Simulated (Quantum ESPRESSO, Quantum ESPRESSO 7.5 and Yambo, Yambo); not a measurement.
# A GW chain in Yambo: AlN (honeycomb monolayer)

Wanted: ground state, empty states, screening and self-energy for AlN (honeycomb monolayer).

Calculated with Quantum ESPRESSO 7.5 and Yambo 5.3.0; PBE and many-body steps on it, plane waves.

Report form: the programs' logs are mostly left out.

## Step 1: Set-up

The cell holds 2 atoms: 1 Al and 1 N. Its edges and angles: a = 3.127 Å, b = 3.127 Å, c = 14.000 Å, α = 90.0°, β = 90.0°, γ = 120.0°. Vacuum lies along c.

The structure was relaxed with PBE. The runs that relaxed it are not among those shown.

## Step 2: Ground state

This step: Quantum ESPRESSO 7.5; DFT, PBE, plane waves, norm-conserving pseudopotentials.

The ground-state density comes first.

pw.in

```
&control
  calculation = 'scf'
  prefix = 'x'
  outdir = 'o'
  pseudo_dir = 'pseudo'
/
&system
  ibrav = 0
  nat = 2
  ntyp = 2
  ecutwfc = 72.0
  nbnd = 9
  force_symmorphic = .true.
/
&electrons
  conv_thr = 1e-10
  electron_maxstep = 80
  mixing_beta = 0.5
/
ATOMIC_SPECIES
  Al 26.982 Al.upf
  N 14.007 N.upf
CELL_PARAMETERS angstrom
  3.1273653007 -0.0000000002 0.0000000000
  -1.5636826502 2.7083777974 0.0000000000
  0.0000000000 0.0000000000 14.0000000000
ATOMIC_POSITIONS crystal
  Al 0.3333333333 0.6666666667 0.5000000000
  N 0.6666666667 0.3333333333 0.5000000000
K_POINTS automatic
  12 12 1 0 0 0
```

Launch:

```
$ OMP_NUM_THREADS=1 mpirun -n 4 pw.x -nk 4 -in pw.in > pw.out
```

Wall time 8.1 s (4 MPI ranks of Arm Neoverse V1, shared host); peak memory 0.37 GiB.

This step gave:

* total energy: -347.1087 eV
* gap: 2.906 eV
* k of the valence top: 0.3333, 0.3333, 0
* k of the conduction bottom: 0, 0, 0
* least direct gap: 3.616 eV

The gap is indirect, with the least direct gap 0.71 eV higher.

## Step 3: Bands along the symmetry lines

The cheap functional maps the bands first; the places of the edges decide which points the dearer methods must see.

pw.in

```
&control
  calculation = 'bands'
  prefix = 'x'
  outdir = 'o'
  pseudo_dir = 'pseudo'
/
&system
  ibrav = 0
  nat = 2
  ntyp = 2
  ecutwfc = 72.0
  nbnd = 10
  force_symmorphic = .true.
/
&electrons
  conv_thr = 1e-9
  electron_maxstep = 80
  diago_full_acc = .true.
  diago_thr_init = 5e-6
/
ATOMIC_SPECIES
  Al 26.982 Al.upf
  N 14.007 N.upf
CELL_PARAMETERS angstrom
  3.1273653007 -0.0000000002 0.0000000000
  -1.5636826502 2.7083777974 0.0000000000
  0.0000000000 0.0000000000 14.0000000000
ATOMIC_POSITIONS crystal
  Al 0.3333333333 0.6666666667 0.5000000000
  N 0.6666666667 0.3333333333 0.5000000000
K_POINTS crystal
  25
  0.00000000 0.00000000 0.00000000 1
  0.06250000 0.00000000 0.00000000 1
  0.12500000 0.00000000 0.00000000 1
  0.18750000 0.00000000 0.00000000 1
  0.25000000 0.00000000 0.00000000 1
  0.31250000 0.00000000 0.00000000 1
  0.37500000 0.00000000 0.00000000 1
  0.43750000 0.00000000 0.00000000 1
  0.50000000 0.00000000 0.00000000 1
  0.47916667 0.04166667 0.00000000 1
  0.45833333 0.08333333 0.00000000 1
  0.43750000 0.12500000 0.00000000 1
  0.41666666 0.16666666 0.00000000 1
  0.39583333 0.20833333 0.00000000 1
  0.37500000 0.25000000 0.00000000 1
  0.35416666 0.29166666 0.00000000 1
  0.33333333 0.33333333 0.00000000 1
  0.29166666 0.29166666 0.00000000 1
  0.25000000 0.25000000 0.00000000 1
  0.20833333 0.20833333 0.00000000 1
  0.16666666 0.16666666 0.00000000 1
  0.12500000 0.12500000 0.00000000 1
  0.08333333 0.08333333 0.00000000 1
  0.04166667 0.04166667 0.00000000 1
  0.00000000 0.00000000 0.00000000 1
```

Elapsed: 4.8 s, on 4 MPI ranks; peak memory 0.27 GiB; 19 s of CPU time.

This step gave:

| Property | Result |
| --- | --- |
| gap | 2.906 eV |
| k of the valence top | 0.3333, 0.3333, 0 |
| k of the conduction bottom | 0, 0, 0 |
| least direct gap | 3.616 eV |

The gap is 2.906 eV, as in the run before at this level.

Electronic bands along the path, in eV, zero at the top of the highest filled band; v1 is the highest filled band, c1 the lowest empty one:

| point | v4 | v3 | v2 | v1 | c1 | c2 | c3 | c4 |
| --- | --- | --- | --- | --- | --- | --- | --- | --- |
| Γ | -13.66 | -2.26 | -0.71 | -0.71 | 2.91 | 4.98 | 5.38 | 7.13 |
| halfway | -13.06 | -2.99 | -1.46 | -1.10 | 4.51 | 5.71 | 6.72 | 7.83 |
| M | -12.28 | -4.83 | -1.45 | -0.29 | 5.31 | 6.14 | 8.31 | 9.56 |
| halfway | -12.20 | -4.54 | -2.35 | -0.17 | 5.60 | 7.13 | 8.56 | 9.26 |
| K | -12.09 | -3.83 | -3.61 | 0.00 | 6.01 | 8.08 | 8.31 | 9.15 |
| halfway | -12.89 | -3.25 | -1.53 | -1.22 | 4.99 | 5.84 | 7.17 | 8.02 |
| Γ | -13.66 | -2.26 | -0.71 | -0.71 | 2.91 | 4.98 | 5.38 | 7.13 |

## Step 4: Empty states on the mesh, 9×9×1 mesh, 314 bands

The sums over transitions need many empty states on a uniform mesh; this step solves for them.

pw.in

```
&control
  calculation = 'nscf'
  prefix = 'x'
  outdir = 'o'
  pseudo_dir = 'pseudo'
/
&system
  ibrav = 0
  nat = 2
  ntyp = 2
  ecutwfc = 72.0
  nbnd = 314
  force_symmorphic = .true.
/
&electrons
  conv_thr = 1e-9
  electron_maxstep = 80
  diago_full_acc = .true.
  diago_thr_init = 5e-6
/
ATOMIC_SPECIES
  Al 26.982 Al.upf
  N 14.007 N.upf
CELL_PARAMETERS angstrom
  3.1273653007 -0.0000000002 0.0000000000
  -1.5636826502 2.7083777974 0.0000000000
  0.0000000000 0.0000000000 14.0000000000
ATOMIC_POSITIONS crystal
  Al 0.3333333333 0.6666666667 0.5000000000
  N 0.6666666667 0.3333333333 0.5000000000
K_POINTS automatic
  9 9 1 0 0 0
```

It took 99 s on 4 MPI ranks; peak memory 1.1 GiB; 6.6 min of CPU time.

Numbers from this step:

```yaml
gap: 2.906 eV
k_of_the_valence_top: 0.3333, 0.3333, 0
k_of_the_conduction_bottom: 0, 0, 0
least_direct_gap: 3.616 eV
k_points_computed: 12
lowest_point_of_the_top_converged_band_above_the_valence_top: 108.4977 eV
```

On this mesh the gap is 2.906 eV.

## Step 5: Conversion and set-up

This step: Yambo 5.3.0; conversion and set-up on PBE, plane waves, norm-conserving pseudopotentials.

The states are converted to the many-body program's format and the q mesh is built.

Launch:

```
$ (cd o/x.save; p2y > p2y.log; mv SAVE ../..); yambo > setup.log
```

## Step 6: Screening and self-energy, 9×9×1 mesh, 148 bands, screening to 176.9 eV

G0W0 replaces the xc potential by the self-energy, built once from these orbitals. Only a window of levels is corrected, while the sums run over the empty bands that the input names.

This step: G0W0 on PBE, plane waves, norm-conserving pseudopotentials.

gw2.in

```
HF_and_locXC
gw0
dyson
ppa
em1d
rim_cut
rim_w
RandQpts= 3000000
RandGvec= 100 RL
CUTGeo= "slab z"
RandGvecW= 9 RL
EXXRLvcs= 72 Ry
VXCRLvcs= 288 Ry
Chimod= "HARTREE"
% BndsRnXp
 1 | 148 |
%
NGsBlkXp= 13 Ry
% LongDrXp
 1 | 1 | 0 |
%
% GbndRnge
 1 | 148 |
%
DysSolver= "n"
ExtendOut
PPAPntXp= 27.21138 eV
% QPkrange
 12 | 12 | 3 | 6 |
 1 | 1 | 3 | 6 |
%
```

Launch:

```
$ OMP_NUM_THREADS=1 mpirun -n 4 yambo -F gw2.in -J gw2 -C gw2 > gw2.log
```

This step gave:

| Property | Result |
| --- | --- |
| G0W0 gap on the points computed | 5.207 eV |
| starting gap on the mesh | 2.906 eV |
| k of the valence top | 0.3333, 0.3333, 0 |
| k of the conduction bottom | 0, 0, 0 |
| least direct G0W0 gap on the computed points | 5.820 eV |
| Z at the valence top | 0.7869 |
| Z at the conduction bottom | 0.8654 |

The gap on the mesh goes from 2.91 eV to 5.21 eV, a correction of +2.30 eV.

Limits: finite bands, cutoff and mesh. v1 is the top filled band, c1 the lowest empty one. Levels before and after the correction, in eV, zero at the valence-band top of each column:

|  | conduction bottom | valence top |
| --- | --- | --- |
| Kohn-Sham | 2.91 | 0.00 |
| G0W0 | 5.21 | 0.00 |

|  | level | energy (eV) |
| --- | --- | --- |
| Kohn-Sham | Γ v2-v1 | -0.710 |
| Kohn-Sham | Γ c1 | 2.906 |
| Kohn-Sham | Γ c2 | 4.981 |
| Kohn-Sham | (0.333 0.333 0) v2 | -3.607 |
| Kohn-Sham | (0.333 0.333 0) v1 | 0.000 |
| Kohn-Sham | (0.333 0.333 0) c1 | 6.010 |
| Kohn-Sham | (0.333 0.333 0) c2 | 8.076 |
| G0W0 | Γ v2-v1 | -0.613 |
| G0W0 | Γ c1 | 5.207 |
| G0W0 | Γ c2 | 7.067 |
| G0W0 | (0.333 0.333 0) v2 | -4.088 |
| G0W0 | (0.333 0.333 0) v1 | 0.000 |
| G0W0 | (0.333 0.333 0) c1 | 8.350 |
| G0W0 | (0.333 0.333 0) c2 | 10.882 |

## Step 7: Where the time went

Times are wall times on the hardware named with each run, good to a factor of about two.

| step | time | memory (GiB) |
| --- | --- | --- |
| ground state | 8.1 s | 0.37 |
| bands along the symmetry lines | 4.8 s | 0.27 |
| empty states on the mesh | 99 s | 1.1 |

## Step 8: What came out

* PBE gap: 2.91 eV, indirect
* G0W0 gap on the mesh: 5.21 eV
* GW settings: 9×9×1 mesh, 148 bands, screening to 176.9 eV, Godby-Needs plasmon pole
* known limits: not at the basis limit

G0W0 moves the gap on the mesh from 2.91 eV to 5.21 eV (+2.30 eV), with Z of 0.79 and 0.87 at the edges. Only 2 of the mesh's irreducible points were corrected, so a valley elsewhere could overtake. The dearest step here is «screening and self-energy». Bands and cutoff are finite, so the gap is not at the basis limit. The miss can reach some tenths of an eV and take either sign; the mesh is an error of its own. In the G0W0 run levels were corrected at 2 k points alone, so a gap called «on the mesh» is the least over those, and an edge elsewhere would be missed.

[Paths, hosts, dates, memory and timing lines, banners, echoed tables and standing remarks are left out of the program output.]

[Logs are printed without paths, hosts, clocks, repeated set-up lines and the standing remarks that a program may print on its own settings, such as how far it seeks lower states.]

[Runs of the session that timed out or met a known fault of the program may be left out.]

[Hosts, paths, dates, database ids (printed as entryN), source tags and the programs' standing remarks are cut or masked in the printed files.]
